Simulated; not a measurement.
# Au on Al(110), quarter in the top layer, both faces: core shifts and d bands, part 2 of 4

Aim: core-level shifts, shell centres and work function of Au on Al(110), quarter in the top layer, both faces. Spin–orbit coupling is left out of the bands throughout.

DFT, PBEsol, plane-wave PAW, default files, scalar-relativistic.

So far, work function, upper face (eV): step 2 (the clean face) 3.93.

**3. Relaxing the atoms**

System of this step: Al11Au. The cell holds 24 atoms: 2 Au and 22 Al. Its edges and angles: a = 8.080 Å, b = 5.713 Å, c = 21.142 Å, α = 90.0°, β = 90.0°, γ = 90.0°. It derives from Al. How the cell was made: overlayer; added: Au; how: quarter in the top layer, both faces. Regions: L1, 4 atoms (3 Al and 1 Au); L2, 4 atoms (4 Al); L3, 4 atoms (4 Al); mid, 4 atoms (4 Al); rest, 8 atoms (7 Al and 1 Au). Vacuum lies along c.

Levels and vacuum steps follow bond lengths, so the atoms are relaxed first. 8 atoms are held to stand for the bulk.

File input.yaml:

```yaml
crystal:
  lattice:
    - [8.08, 0.0, 0.0]
    - [0.0, 5.713422792, 0.0]
    - [0.0, 0.0, 21.14177849]
  atoms:
    - { symbol: Au, position: [0.0, 0.0, 0.668902027] }
    - { symbol: Al, position: [0.5, 0.0, 0.668902027] }
    - { symbol: Al, position: [0.0, 0.5, 0.668902027] }
    - { symbol: Al, position: [0.5, 0.5, 0.668902027] }
    - { symbol: Al, position: [0.25, 0.25, 0.601341216] }
    - { symbol: Al, position: [0.75, 0.25, 0.601341216] }
    - { symbol: Al, position: [0.25, 0.75, 0.601341216] }
    - { symbol: Al, position: [0.75, 0.75, 0.601341216] }
    - { symbol: Al, position: [0.0, 0.0, 0.533780405] }
    - { symbol: Al, position: [0.5, 0.0, 0.533780405] }
    - { symbol: Al, position: [0.0, 0.5, 0.533780405] }
    - { symbol: Al, position: [0.5, 0.5, 0.533780405] }
    - { symbol: Al, position: [0.25, 0.25, 0.466219595] }
    - { symbol: Al, position: [0.75, 0.25, 0.466219595] }
    - { symbol: Al, position: [0.25, 0.75, 0.466219595] }
    - { symbol: Al, position: [0.75, 0.75, 0.466219595] }
    - { symbol: Al, position: [0.0, 0.0, 0.398658784] }
    - { symbol: Al, position: [0.5, 0.0, 0.398658784] }
    - { symbol: Al, position: [0.0, 0.5, 0.398658784] }
    - { symbol: Al, position: [0.5, 0.5, 0.398658784] }
    - { symbol: Au, position: [0.25, 0.25, 0.331097973] }
    - { symbol: Al, position: [0.75, 0.25, 0.331097973] }
    - { symbol: Al, position: [0.25, 0.75, 0.331097973] }
    - { symbol: Al, position: [0.75, 0.75, 0.331097973] }
kpoints:
  mp_grid: { grid: [4, 6, 1] }
scf:
  occupations: { method: fermi_dirac, width: 0.05 }
  n_extra_bands: 18
hamiltonian:
  xc: pbesol
  pseudopotentials: { kind: paw }
output:
  forces: true
  write_potential: true
  volumetric_format: []
relax:
  f_tol: 0.03
  max_steps: 45
  constraints: [{ sites: [8, 9, 10, 11, 12, 13, 14, 15] }]
```

On the command line:

```sh
> dft run input.yaml --threads 4 --pin off --max-ram 12288MiB --backend cpu --events-out ev --progress --plain --runs-dir out
```

Numbers of over 12 decimals in the logs are rounded to 6 here.

Output:

```text
[...]
Crystal: 24 atoms, lattice volume = 975.999 Å³
Basis set: ecut = 420 eV, 19159 PW (Γ), exchange–correlation on 120×80×288 points (8 copies of the dense FFT grid, shifted against one another)
Bands: 70, of which v1, the nominal top of the filled ones, is band 52 counted from 1 (51 counted from 0)
Symmetry: 2 space group operations
[...]
k-points: 14 of 24
[...]
SCF iter   1: F=—  HF=-37548.863300 eV  |F-HF|=—  |Δ(HF+E_count)|=         —  Δρ=1.73e-3  dr2=1.97e-1  ethr=1.77e-3  ⟨swp⟩=9.4  Hψ=5540  notcnv=0  defer=9
[...]
SCF iter   6: F=-37548.849989 eV  HF=-37548.849989 eV  |F-HF|=1.63e-7  |Δ(HF+E_count)|=   2.95e-6  Δρ=8.57e-6  dr2=1.10e-6  ethr=8.31e-9  ⟨swp⟩=11.4  Hψ=9001  notcnv=0
SCF 1 converged in 6 iterations: F = -37548.849989 eV  dr2 = 1.10e-6
[...]
relax step   1: F+E_penalty+E_count = -37548.84998913 eV  Δ(F+E_penalty+E_count) = +0.000e0 eV  max|allowed force component| = 1.070e0 eV/Å  Δτ_max = 0.0000 Å  (6 SCF iters, dr2 threshold 2.25e-5 eV, accepted)
[...]
SCF iter   5: F=-37549.362508 eV  HF=-37549.362509 eV  |F-HF|=1.10e-6  |Δ(HF+E_count)|=   5.88e-5  Δρ=3.92e-5  dr2=2.28e-5  ethr=6.88e-8  ⟨swp⟩=12.8  Hψ=10181  notcnv=0
SCF 2 converged in 5 iterations: F = -37549.362508 eV  dr2 = 2.28e-5
relax step   2: F+E_penalty+E_count = -37549.36250755 eV  Δ(F+E_penalty+E_count) = -5.125e-1 eV  max|allowed force component| = 5.141e-1 eV/Å  Δτ_max = 0.1997 Å  (5 SCF iters, dr2 threshold 7.16e-5 eV, accepted)
[...]
SCF iter   6: F=-37549.443827 eV  HF=-37549.443827 eV  |F-HF|=2.19e-7  |Δ(HF+E_count)|=   1.18e-5  Δρ=1.44e-5  dr2=3.20e-6  ethr=1.59e-8  ⟨swp⟩=13.9  Hψ=9265  notcnv=0
SCF 3 converged in 6 iterations: F = -37549.443827 eV  dr2 = 3.20e-6
relax step   3: F+E_penalty+E_count = -37549.44382711 eV  Δ(F+E_penalty+E_count) = -8.132e-2 eV  max|allowed force component| = 3.088e-1 eV/Å  Δτ_max = 0.1742 Å  (6 SCF iters, dr2 threshold 1.65e-5 eV, accepted)
[...]
relax step   4: F+E_penalty+E_count = -37549.48915531 eV  Δ(F+E_penalty+E_count) = -4.533e-2 eV  max|allowed force component| = 2.856e-2 eV/Å  Δτ_max = 0.0619 Å  (5 SCF iters, dr2 threshold 2.20e-5 eV, accepted)
[...]
SCF iter   4: F=-37549.489157 eV  HF=-37549.489157 eV  |F-HF|=1.06e-9  |Δ(HF+E_count)|=   6.41e-8  Δρ=6.79e-7  dr2=1.08e-8  ethr=9.62e-11  ⟨swp⟩=10.7  Hψ=8317  notcnv=0
SCF 5 converged in 4 iterations: F = -37549.489157 eV  dr2 = 1.08e-8
relax step   5: F+E_penalty+E_count = -37549.48915743 eV  Δ(F+E_penalty+E_count) = -2.118e-6 eV  max|allowed force component| = 2.870e-2 eV/Å  Δτ_max = 0.0000 Å  (4 SCF iters, accepted)
NSCF: frozen V_eff on 14 k-points
[...]
SCF converged after 4 iterations
Free energy (F): -37549.489157 eV
[...]
Internal energy: -37549.416964 eV  (E = F + TS)
E sigma→0 (E₀):  -37549.453061 eV
Entropy (-TS):   -0.072193 eV (-3.008 meV/atom)
Fermi energy:    1.343421 eV
[...]
--- Forces (eV/Å), atoms counted from 1 ---
  atom   1  Au     0.00467672     0.00266512     0.02103569
  atom   2  Al    -0.00909808    -0.00682912    -0.01126004
  atom   3  Al    -0.00101204    -0.00295658    -0.01237341
  atom   4  Al    -0.00222098     0.00739126    -0.01323397
  atom   5  Al     0.00449951    -0.00520918    -0.02329128
  atom   6  Al     0.00175228    -0.00265475    -0.02870400
  atom   7  Al     0.01198812     0.00567869    -0.02212050
  atom   8  Al    -0.00245103     0.00350082    -0.01956903
  atom   9  Al    -0.02222285     0.01522436    -0.79086187
  atom  10  Al     0.01220321     0.00112674    -0.28129884
  atom  11  Al    -0.02256031    -0.00562756    -0.40160517
  atom  12  Al     0.00693304    -0.00172255    -0.34950910
  atom  13  Al     0.02222285    -0.01522436     0.79086187
  atom  14  Al    -0.01220321    -0.00112674     0.28129884
  atom  15  Al     0.02256031     0.00562756     0.40160517
  atom  16  Al    -0.00693304     0.00172255     0.34950910
  atom  17  Al    -0.00449951     0.00520918     0.02329128
  atom  18  Al    -0.00175228     0.00265475     0.02870400
  atom  19  Al    -0.01198812    -0.00567869     0.02212050
  atom  20  Al     0.00245103    -0.00350082     0.01956903
  atom  21  Au    -0.00467672    -0.00266512    -0.02103569
  atom  22  Al     0.00909808     0.00682912     0.01126004
  atom  23  Al     0.00101204     0.00295658     0.01237341
  atom  24  Al     0.00222098    -0.00739126     0.01323397
  max |Σ_I F_I| component: 3.30e-17 eV/Å
--- Band table (eV; the first three rows and the last of 14) ---
  k-point 0: bands = [... 48 lower, 0.2866, 0.3623, 1.0060, 1.0290, 1.2818, 1.3029, 1.4038, 1.5014, ... 14 higher]
  k-point 1: bands = [... 48 lower, 0.4169, 0.4927, 0.5925, 1.3960, 1.4794, 1.6251, 1.7525, 1.8467, ... 14 higher]
  k-point 2: bands = [... 48 lower, 0.8842, 0.9520, 0.9883, 1.3851, 1.6622, 1.7203, 1.9245, 1.9878, ... 14 higher]
  k-point 13: bands = [... 48 lower, 0.6788, 0.9213, 0.9885, 1.0256, 1.3680, 1.4351, 2.2567, 2.3022, ... 14 higher]
--- Relaxed structure (5 steps of the walk, 5 accepted, 0 SCFs on fresh bases) ---
  F+E_penalty+E_count = -37549.48915743 eV   max|allowed force component| = 2.870e-2 eV/Å
  atoms:
    - { symbol: Au, position: [-0.000426748, 0.00108549, 0.654100] }
    - { symbol: Al, position: [0.499805, -0.00013807, 0.662864] }
    - { symbol: Al, position: [-0.000120996, 0.500443, 0.665111] }
    - { symbol: Al, position: [0.499348, 0.500283, 0.663756] }
    - { symbol: Al, position: [0.247714, 0.252815, 0.605504] }
    - { symbol: Al, position: [0.751914, 0.253225, 0.605675] }
    - { symbol: Al, position: [0.247272, 0.747570, 0.605323] }
    - { symbol: Al, position: [0.752344, 0.747695, 0.605402] }
    - { symbol: Al, position: [0.0, 0.0, 0.533780] }
    - { symbol: Al, position: [0.5, 0.0, 0.533780] }
    - { symbol: Al, position: [0.0, 0.5, 0.533780] }
    - { symbol: Al, position: [0.5, 0.5, 0.533780] }
    - { symbol: Al, position: [0.25, 0.25, 0.466219595] }
    - { symbol: Al, position: [0.75, 0.25, 0.466219595] }
    - { symbol: Al, position: [0.25, 0.750000, 0.466219595] }
    - { symbol: Al, position: [0.75, 0.750000, 0.466219595] }
    - { symbol: Al, position: [0.00228613, -0.00281468, 0.394496] }
    - { symbol: Al, position: [0.498086, -0.00322515, 0.394325] }
    - { symbol: Al, position: [0.00272801, 0.502430, 0.394677] }
    - { symbol: Al, position: [0.497656, 0.502305, 0.394598] }
    - { symbol: Au, position: [0.250427, 0.248915, 0.345900] }
    - { symbol: Al, position: [0.750195, 0.250138, 0.337136] }
    - { symbol: Al, position: [0.250121, 0.749557, 0.334889] }
    - { symbol: Al, position: [0.750652, 0.749717, 0.336244] }
```

Wall time 81 s (4 threads of Arm Neoverse V2, shared host); peak memory 2.3 GiB.

Step by step:

```
step  energy less that of the first step (eV)  largest force component (eV/Å)
   1                                   0.0000                          1.0701
   2                                  -0.5125                          0.5141
   3                                  -0.5938                          0.3088
   4                                  -0.6392                          0.0286
   5                                  -0.6392                          0.0287
```

The run keeps the 2 symmetry operations that it works with, so distortions that break them were not tested.

The atoms that moved most (Å):

```
atom      dx      dy      dz  length
Au21   0.003  -0.006   0.313   0.313
 Au1  -0.003   0.006  -0.313   0.313
Al22   0.002   0.001   0.128   0.128
 Al2  -0.002  -0.001  -0.128   0.128
Al24   0.005  -0.002   0.109   0.109
 Al4  -0.005   0.002  -0.109   0.109
 Al6   0.015   0.018   0.092   0.095
Al18  -0.015  -0.018  -0.092   0.095
```

This step gave:

| Quantity | Value |
| --- | --- |
| free energy | -37549.4892 eV |
| energy at zero smearing | -37549.4531 eV |
| smearing term TS | 0.07219 eV |
| Fermi energy | 1.343 eV |
| symmetry operations | 2 |
| work function, upper face | 4.059 eV |
| work function, lower face | 4.059 eV |

The relaxation ends 27 meV an atom lower, with a largest force component of 0.029 eV/Å on the free atoms. Between step 2 and this run (24 atoms) the value for the work function, upper face moves from 3.93 eV to 4.06 eV (+3 %).

**4. Bands by layer**

The main run: bands along the zone's path, each state's share in the top and middle regions, the DOS and the planar potential. The cell holds 4 small cells, so the bands are unfolded.

File input.yaml:

```yaml
crystal:
  lattice:
    - [8.08, 0.0, 0.0]
    - [0.0, 5.713422792, 0.0]
    - [0.0, 0.0, 21.14177849]
  atoms:
    - { symbol: Au, position: [-0.0004267481, 0.0010854858, 0.6541003606] }
    - { symbol: Al, position: [0.4998054947, -0.0001380696, 0.662863869] }
    - { symbol: Al, position: [-0.0001209955, 0.5004431747, 0.665110858] }
    - { symbol: Al, position: [0.4993478732, 0.5002834123, 0.6637558142] }
    - { symbol: Al, position: [0.2477138692, 0.2528146821, 0.6055035068] }
    - { symbol: Al, position: [0.75191373, 0.2532251538, 0.6056748019] }
    - { symbol: Al, position: [0.2472719873, 0.7475698838, 0.6053231493] }
    - { symbol: Al, position: [0.7523444671, 0.7476949442, 0.6054022222] }
    - { symbol: Al, position: [0.0, 0.0, 0.533780405] }
    - { symbol: Al, position: [0.5, 0.0, 0.533780405] }
    - { symbol: Al, position: [0.0, 0.5, 0.533780405] }
    - { symbol: Al, position: [0.5, 0.5, 0.533780405] }
    - { symbol: Al, position: [0.25, 0.25, 0.466219595] }
    - { symbol: Al, position: [0.75, 0.25, 0.466219595] }
    - { symbol: Al, position: [0.25, 0.75, 0.466219595] }
    - { symbol: Al, position: [0.75, 0.75, 0.466219595] }
    - { symbol: Al, position: [0.0022861308, -0.0028146821, 0.3944964932] }
    - { symbol: Al, position: [0.49808627, -0.0032251538, 0.3943251981] }
    - { symbol: Al, position: [0.0027280127, 0.5024301162, 0.3946768507] }
    - { symbol: Al, position: [0.4976555329, 0.5023050558, 0.3945977778] }
    - { symbol: Au, position: [0.2504267481, 0.2489145142, 0.3458996394] }
    - { symbol: Al, position: [0.7501945053, 0.2501380696, 0.337136131] }
    - { symbol: Al, position: [0.2501209955, 0.7495568253, 0.334889142] }
    - { symbol: Al, position: [0.7506521268, 0.7497165877, 0.3362441858] }
kpoints:
  mp_grid: { grid: [6, 8, 1] }
scf:
  occupations: { method: fermi_dirac, width: 0.05 }
  n_extra_bands: 25
hamiltonian:
  xc: pbesol
  pseudopotentials: { kind: paw }
output:
  forces: true
  write_potential: true
  volumetric_format: []
  efg: { contact_densities: true }
  dos:
    projected:
      site_lists:
        layer_1: [3, 2, 1, 0]
        layer_2: [7, 6, 5, 4]
        layer_3: [8, 9, 10, 11]
        middle: [12, 13, 14, 15]
        other_layers: [16, 17, 18, 19, 20, 21, 22, 23]
    de: 0.05
    e_range: [-30, 12]
    method: { smearing: { sigma: 0.15, scheme: gaussian } }
  eigenstates:
    kpoints:
      - [0.0, 0.0, 0.0]
      - [-0.125, 0.0, 0.0]
      - [-0.25, 0.0, 0.0]
      - [-0.375, 0.0, 0.0]
      - [0.5, 0.0, 0.0]
      - [0.375, 0.0, 0.0]
      # [... 9 more points ...]
      - [0.0, -0.2, 0.0]
      - [0.0, -0.1, 0.0]
    e_range: [-8.0, 4.0]
    unfold:
      supercell_matrix: [[2, 0, 0], [0, 2, 0], [0, 0, 1]]
      layers:
        axis: 3
        edges: [0.146789, 0.430447, 0.430547, 0.56949, 0.56959, 0.854308]
```

Output:

```text
[...]
Au: output.efg is read without spin–orbit coupling, which moves field gradients at and beside such atoms by some per cent and up to a factor of two; PAW files take it under magnetization.noncollinear and magnetization.spin_orbit
[...]
Crystal: 24 atoms, lattice volume = 975.999 Å³
Basis set: ecut = 420 eV, 19159 PW (Γ), exchange–correlation on 120×80×288 points (8 copies of the dense FFT grid, shifted against one another)
Bands: 77, of which v1, the nominal top of the filled ones, is band 52 counted from 1 (51 counted from 0)
Symmetry: 2 space group operations
[...]
k-points: 26 of 48
[...]
SCF iter   1: F=—  HF=-37549.379702 eV  |F-HF|=—  |Δ(HF+E_count)|=         —  Δρ=1.97e-3  dr2=3.80e-1  ethr=1.77e-3  ⟨swp⟩=8.9  Hψ=11218  notcnv=0  defer=126
[...]
SCF iter   7: F=-37549.351316 eV  HF=-37549.351316 eV  |F-HF|=4.95e-8  |Δ(HF+E_count)|=   5.38e-7  Δρ=2.47e-6  dr2=9.35e-8  ethr=9.62e-11  ⟨swp⟩=32.1  Hψ=21419  notcnv=0
SCF 1 converged in 7 iterations: F = -37549.351316 eV  dr2 = 9.35e-8
[...]
SCF converged after 7 iterations
Free energy (F): -37549.351316 eV
[...]
Internal energy: -37549.251738 eV  (E = F + TS)
E sigma→0 (E₀):  -37549.301527 eV
Entropy (-TS):   -0.099578 eV (-4.149 meV/atom)
Fermi energy:    1.318810 eV
[...]
--- Forces (eV/Å), atoms counted from 1 ---
  atom   1  Au    -0.00118944    -0.00329981     0.03102957
  atom   2  Al     0.01395575     0.00817557    -0.01769575
  atom   3  Al    -0.00098080    -0.00544335    -0.02373202
  atom   4  Al     0.01742175    -0.00443917    -0.02503234
  atom   5  Al    -0.00155464     0.01429124    -0.03736030
  atom   6  Al    -0.02348625     0.00383524    -0.03030595
  atom   7  Al    -0.00260152    -0.01092801    -0.04345407
  atom   8  Al    -0.03059179    -0.01057739    -0.02594710
  atom   9  Al    -0.02027873     0.01616721    -0.82032085
  atom  10  Al     0.01993344     0.01343119    -0.30259163
  atom  11  Al    -0.01430990    -0.01337577    -0.39875814
  atom  12  Al     0.01390226    -0.00848400    -0.38131470
  atom  13  Al     0.02027873    -0.01616721     0.82032085
  atom  14  Al    -0.01993344    -0.01343119     0.30259163
  atom  15  Al     0.01430990     0.01337577     0.39875814
  atom  16  Al    -0.01390226     0.00848400     0.38131470
  atom  17  Al     0.00155464    -0.01429124     0.03736030
  atom  18  Al     0.02348625    -0.00383524     0.03030595
  atom  19  Al     0.00260152     0.01092801     0.04345407
  atom  20  Al     0.03059179     0.01057739     0.02594710
  atom  21  Au     0.00118944     0.00329981    -0.03102957
  atom  22  Al    -0.01395575    -0.00817557     0.01769575
  atom  23  Al     0.00098080     0.00544335     0.02373202
  atom  24  Al    -0.01742175     0.00443917     0.02503234
  max |Σ_I F_I| component: 4.51e-17 eV/Å
[...]
atom   1  Au V_zz =   +12.993467   η = 0.7328   by run symmetry: allowed
            electrostatic potential = -16439.215445 V   contact ρ = 13062443.347741 e/Å³
  atom   2  Al V_zz =    +1.616721   η = 0.6480   by run symmetry: allowed
            electrostatic potential = -1221.852168 V   contact ρ = 10048.562453 e/Å³
  atom   3  Al V_zz =    +2.100619   η = 0.4343   by run symmetry: allowed
            electrostatic potential = -1221.603593 V   contact ρ = 10048.120643 e/Å³
  atom   4  Al V_zz =    +1.892059   η = 0.3422   by run symmetry: allowed
            electrostatic potential = -1221.805826 V   contact ρ = 10048.069618 e/Å³
  atom   5  Al V_zz =    +0.902055   η = 0.5169   by run symmetry: allowed
            electrostatic potential = -1221.670996 V   contact ρ = 10045.183221 e/Å³
  atom   6  Al V_zz =    +1.089074   η = 0.5611   by run symmetry: allowed
            electrostatic potential = -1221.637568 V   contact ρ = 10045.158683 e/Å³
  atom   7  Al V_zz =    +1.107129   η = 0.4182   by run symmetry: allowed
            electrostatic potential = -1221.652590 V   contact ρ = 10045.222366 e/Å³
  atom   8  Al V_zz =    +1.158932   η = 0.6173   by run symmetry: allowed
            electrostatic potential = -1221.648796 V   contact ρ = 10045.180829 e/Å³
  atom   9  Al V_zz =    -0.644388   η = 0.6356   by run symmetry: allowed
            electrostatic potential = -1221.766968 V   contact ρ = 10044.917711 e/Å³
  atom  10  Al V_zz =    -0.696722   η = 0.1437   by run symmetry: allowed
            electrostatic potential = -1221.827756 V   contact ρ = 10045.502407 e/Å³
  atom  11  Al V_zz =    -0.814790   η = 0.2373   by run symmetry: allowed
            electrostatic potential = -1221.869830 V   contact ρ = 10045.220437 e/Å³
  atom  12  Al V_zz =    -0.603333   η = 0.5988   by run symmetry: allowed
            electrostatic potential = -1221.831736 V   contact ρ = 10045.392914 e/Å³
  atom  13  Al V_zz =    -0.644388   η = 0.6356   by run symmetry: allowed
            electrostatic potential = -1221.766968 V   contact ρ = 10044.917711 e/Å³
  atom  14  Al V_zz =    -0.696722   η = 0.1437   by run symmetry: allowed
            electrostatic potential = -1221.827756 V   contact ρ = 10045.502407 e/Å³
  atom  15  Al V_zz =    -0.814790   η = 0.2373   by run symmetry: allowed
            electrostatic potential = -1221.869830 V   contact ρ = 10045.220437 e/Å³
  atom  16  Al V_zz =    -0.603333   η = 0.5988   by run symmetry: allowed
            electrostatic potential = -1221.831736 V   contact ρ = 10045.392914 e/Å³
  atom  17  Al V_zz =    +0.902055   η = 0.5169   by run symmetry: allowed
            electrostatic potential = -1221.670996 V   contact ρ = 10045.183221 e/Å³
  atom  18  Al V_zz =    +1.089074   η = 0.5611   by run symmetry: allowed
            electrostatic potential = -1221.637568 V   contact ρ = 10045.158683 e/Å³
  atom  19  Al V_zz =    +1.107129   η = 0.4182   by run symmetry: allowed
            electrostatic potential = -1221.652590 V   contact ρ = 10045.222366 e/Å³
  atom  20  Al V_zz =    +1.158932   η = 0.6173   by run symmetry: allowed
            electrostatic potential = -1221.648796 V   contact ρ = 10045.180829 e/Å³
  atom  21  Au V_zz =   +12.993467   η = 0.7328   by run symmetry: allowed
            electrostatic potential = -16439.215445 V   contact ρ = 13062443.347741 e/Å³
  atom  22  Al V_zz =    +1.616721   η = 0.6480   by run symmetry: allowed
            electrostatic potential = -1221.852168 V   contact ρ = 10048.562453 e/Å³
  atom  23  Al V_zz =    +2.100619   η = 0.4343   by run symmetry: allowed
            electrostatic potential = -1221.603593 V   contact ρ = 10048.120643 e/Å³
  atom  24  Al V_zz =    +1.892059   η = 0.3422   by run symmetry: allowed
            electrostatic potential = -1221.805826 V   contact ρ = 10048.069618 e/Å³
--- Band table (eV; the first three rows and the last of 26) ---
  k-point 0: bands = [... 48 lower, 0.2907, 0.3717, 1.0113, 1.0345, 1.2867, 1.3074, 1.4076, 1.5066, ... 21 higher]
  k-point 1: bands = [... 48 lower, 0.2462, 0.3054, 0.5028, 1.3630, 1.4623, 1.6833, 1.7593, 1.8229, ... 21 higher]
  k-point 2: bands = [... 48 lower, 0.8065, 0.9122, 1.1512, 1.2493, 1.4729, 1.5462, 1.5975, 1.7606, ... 21 higher]
  k-point 25: bands = [... 48 lower, 0.6819, 0.9288, 0.9981, 1.0339, 1.3749, 1.4363, 2.2643, 2.3098, ... 21 higher]
```

Run time: 75 s. Hardware: 4 threads; peak memory 3.1 GiB; 4.9 min of CPU time.

Numbers from this step:

| Item | Value |
| --- | --- |
| free energy | -37549.3513 eV |
| energy at zero smearing | -37549.3015 eV |
| smearing term TS | 0.09958 eV |
| Fermi energy | 1.319 eV |
| share of occupied states in no projected shell | 0.0143 of the occupied states in the window |
| DOS at the Fermi level | 11.76 states/eV/cell |
| work function, upper face | 4.080 eV |
| work function, lower face | 4.080 eV |

(Part 2 of 4 ends here.)

[Logs are printed without paths, hosts, clocks, repeated set-up lines and the standing remarks that a program may print on its own settings, such as how far it seeks lower states.]

[Hosts, paths, dates, database ids (printed as entryN), source tags and the programs' standing remarks are cut or masked in the printed files.]

[Maps of the electrostatic potential energy from the program leave out the sawtooth potential of an applied field or a dipole correction, so their vacuum need not be flat; work functions include it.]
